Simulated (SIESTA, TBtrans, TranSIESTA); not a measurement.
# Green-function transport: 4 layers of NaCl(001) between Na(100) leads

Wanted: T(E) and the current-voltage curve of 4 layers of NaCl(001) between Na(100) leads. The current runs along the third cell vector; the first and last atoms are layers of the leads.

Method: PBE, numerical atomic orbitals (DZP), PseudoDojo norm-conserving files converted to PSML; Green functions with half-infinite leads, in the first sound run; inputs show where later runs differ, in SIESTA 5.4.2, TranSIESTA 5.4.2 and TBtrans 5.4.2.

### 1. The structure

The cell holds 20 atoms: 16 Na and 4 Cl. Its edges and angles: a = 4.200 Å, b = 4.200 Å, c = 36.950 Å, α = 90.0°, β = 90.0°, γ = 90.0°. Regions: left electrode layer, 4 atoms (4 Na); scattering region, 12 atoms (8 Na and 4 Cl); right electrode layer, 4 atoms (4 Na). The structure's axis is c.

Structure file:

```xyz
20
Lattice="4.2000 0.0000 0.0000 0.0000 4.2000 0.0000 0.0000 0.0000 36.9500" Properties=species:S:1:pos:R:3 pbc="T T T"
Na    0.0000    0.0000    1.0500
Na    2.1000    2.1000    3.1500
Na    0.0000    0.0000    5.2500
Na    2.1000    2.1000    7.3500
Na    0.0000    0.0000    9.4500
Na    2.1000    2.1000   11.5500
Cl    2.1000    2.1000   14.3500
Na    0.0000    0.0000   14.3500
Cl    0.0000    0.0000   17.1000
Na    2.1000    2.1000   17.1000
Cl    2.1000    2.1000   19.8500
Na    0.0000    0.0000   19.8500
Cl    0.0000    0.0000   22.6000
Na    2.1000    2.1000   22.6000
Na    0.0000    0.0000   25.4000
Na    2.1000    2.1000   27.5000
Na    0.0000    0.0000   29.6000
Na    2.1000    2.1000   31.7000
Na    0.0000    0.0000   33.8000
Na    2.1000    2.1000   35.9000
```

### 2. One principal layer of the lead

The half-infinite leads enter through self-energies, which come from the Hamiltonian of one bulk principal layer. This run also gives the lead's Fermi level, to which the junction is matched.

The input, ELEC.fdf:

```
SystemLabel ELEC
NumberOfAtoms 4
NumberOfSpecies 2
%block ChemicalSpeciesLabel
  1 11 Na
  2 17 Cl
%endblock ChemicalSpeciesLabel
LatticeConstant 1.0 Ang
%block LatticeVectors
  4.200000 0.000000 0.000000
  0.000000 4.200000 0.000000
  0.000000 0.000000 8.400000
%endblock LatticeVectors
AtomicCoordinatesFormat Ang
%block AtomicCoordinatesAndAtomicSpecies
  0.000000 0.000000 1.050000 1
  2.100000 2.100000 3.150000 1
  0.000000 0.000000 5.250000 1
  2.100000 2.100000 7.350000 1
%endblock AtomicCoordinatesAndAtomicSpecies
XC.Functional GGA
XC.Authors PBE
PAO.BasisSize DZP
PAO.EnergyShift 0.01 Ry
PAO.SplitNorm 0.15
Mesh.Cutoff 300 Ry
ElectronicTemperature 300 K
Spin non-polarized
MaxSCFIterations 200
SCF.MustConverge true
SCF.DM.Tolerance 0.0001
SCF.H.Tolerance 0.001 eV
SCF.Mixer.Method Pulay
SCF.Mixer.Weight 0.05
SCF.Mixer.History 10
WriteMullikenPop 1
%block kgrid.MonkhorstPack
  6 0 0 0.0
  0 6 0 0.0
  0 0 12 0.0
%endblock kgrid.MonkhorstPack
Diag.ParallelOverK true
TS.HS.Save true
TS.DE.Save true
```

On the command line:

```console
OMP_NUM_THREADS=1 mpirun -n 4 siesta ELEC.fdf > main.lead.out
```

The program printed:

```text
[set-up: chosen lines alone; mixer, timer, moment and ruler lines and repeats of a warning are left out throughout]
                           *  WELCOME TO SIESTA  *
reinit: Reading from file ELEC.fdf
reinit: System Label: ELEC
Semicore shell(s) with  8 electrons included in the valence for Na
%block PAO.Basis                 # Define Basis set
# WARNING: This information might be incomplete!
Na                    4                    # Species label, number of l-shells
 n=2   0   1                         # n, l, Nzeta
   2.609
   1.000
 n=3   0   2                         # n, l, Nzeta
   8.808      6.635
   1.000      1.000
 n=2   1   1                         # n, l, Nzeta
   3.003
   1.000
 n=3   1   1                         # n, l, Nzeta
   8.808
   1.000
Cl                    2                    # Species label, number of l-shells
 n=3   0   2                         # n, l, Nzeta
   4.114      2.819
   1.000      1.000
 n=3   1   2 P   1                   # n, l, Nzeta, Polarization, NzetaPol
   5.047      3.483
   1.000      1.000
%endblock PAO.Basis
siesta: System type = bulk
initatomlists: Number of atoms, orbitals, and projectors:      4    36    32
redata: Spin configuration                          = none
redata: Mesh Cutoff                                 =   300.0000 Ry
redata: Max. number of SCF Iter                     =      200
Total number of electrons:    36.000000
siesta: k-grid: Number of k-points = 240
Attempting to read DM from file... Failed...
InitMesh: MESH = 48 x 48 x 90 = 207360
InitMesh: Mesh cutoff (required, used) =   300.000   317.270 Ry
[...]
iscf     Eharris(eV)        E_KS(eV)     FreeEng(eV)     dDmax    Ef(eV) dHmax(eV)
   scf:    1    -4973.527368    -4972.936171    -4972.940060  0.516021 -3.131118  2.256801
   scf:    2    -4972.955345    -4972.945782    -4972.949670  0.003438 -3.136798  2.122472
   scf:    3    -4973.076356    -4973.016328    -4973.020191  0.051771 -3.224904  0.020472
   scf:    4    -4973.013984    -4973.015243    -4973.019104  0.006917 -3.240464  0.271892
   scf:    5    -4973.017264    -4973.016332    -4973.020196  0.006390 -3.230951  0.001080
mix: Pulay -- inversion failed, > SVD [rank/size] 2 / 4
   scf:    6    -4973.016332    -4973.016332    -4973.020196  0.000025 -3.230915  0.000013
SCF Convergence by DM+H criterion
max |DM_out - DM_in|         :     0.0000253304
max |H_out - H_in|      (eV) :     0.0000133123
SCF cycle converged after 6 iterations
[...]
siesta: E_KS(eV) =            -4973.0163
[...]
Max    0.059264    constrained
[...]
siesta: Final energy (eV):
siesta:  Band Struct. =   -1141.800283
siesta:       Kinetic =    3028.191875
siesta:       Hartree =    2211.904752
siesta:         Edftu =       0.000000
siesta:       Eso     =       0.000000
siesta:    Ext. field =       0.000000
siesta:         Exch. =    -706.316327
siesta:         Corr. =     -40.372145
siesta:     Bulk bias =       0.000000
siesta:   Exch.-corr. =    -746.688472
siesta:  Ion-electron =   -7624.944816
siesta:       Ion-ion =   -1841.479672
siesta:       Ekinion =       0.000000
siesta: D3 dispersion =       0.000000
siesta:         Total =   -4973.016332
siesta:         Fermi =      -3.230915
siesta: Atomic forces (eV/Ang):
siesta:      1    0.000000   -0.000000   -0.059264
siesta:      2    0.000000    0.000000    0.059264
siesta:      3   -0.000000    0.000000   -0.059264
siesta:      4    0.000000   -0.000000    0.059264
siesta: ----------------------------------------
siesta:    Tot    0.000000   -0.000000   -0.000000
[...]
WARNING: BASIS_ENTHALPY and BASIS_HARRIS_ENTHALPY files are deprecated. They will be removed in future releases.
[...]
Mulliken Atomic Populations:
Atom #   charge [q] valence [e]  Species
     1    -0.000000    9.000000  Na
     2    -0.000000    9.000000  Na
     3     0.000000    9.000000  Na
     4     0.000000    9.000000  Na
--------------------
 Total     0.000000
[...]
Job completed
Job completed
```

It took 3.2 s on 4 MPI ranks of Arm Neoverse V2, shared host; peak memory 0.72 GiB.

Numbers from this step:

| Property | Result |
| --- | --- |
| free energy | -4973.0202 eV |
| Fermi energy | -3.231 eV |
| orbitals | 36 |
| largest coupling past the next principal layer | 0 eV |

SIESTA lists orbital radii in bohr. The longest on the lead's atoms, 8.81 bohr, is 4.66 Å, so two such orbitals overlap up to 9.32 Å; the nearest atoms of layers two apart are 10.91 Å apart. The projectors of the pseudopotentials let the Hamiltonian reach a little farther than the overlap.

The open system couples each principal layer to its neighbours alone. The stored Hamiltonian has no element past the next layer.

(Part 1 of 3 ends here.)

[Logs are printed without paths, hosts, clocks, repeated set-up lines and the standing remarks that a program may print on its own settings, such as how far it seeks lower states.]

[Hosts, paths, dates, database ids (printed as entryN), source tags and the programs' standing remarks are cut or masked in the printed files.]

[The hand estimate by Mott's formula is printed only where it lies within 25 % of the full integral.]
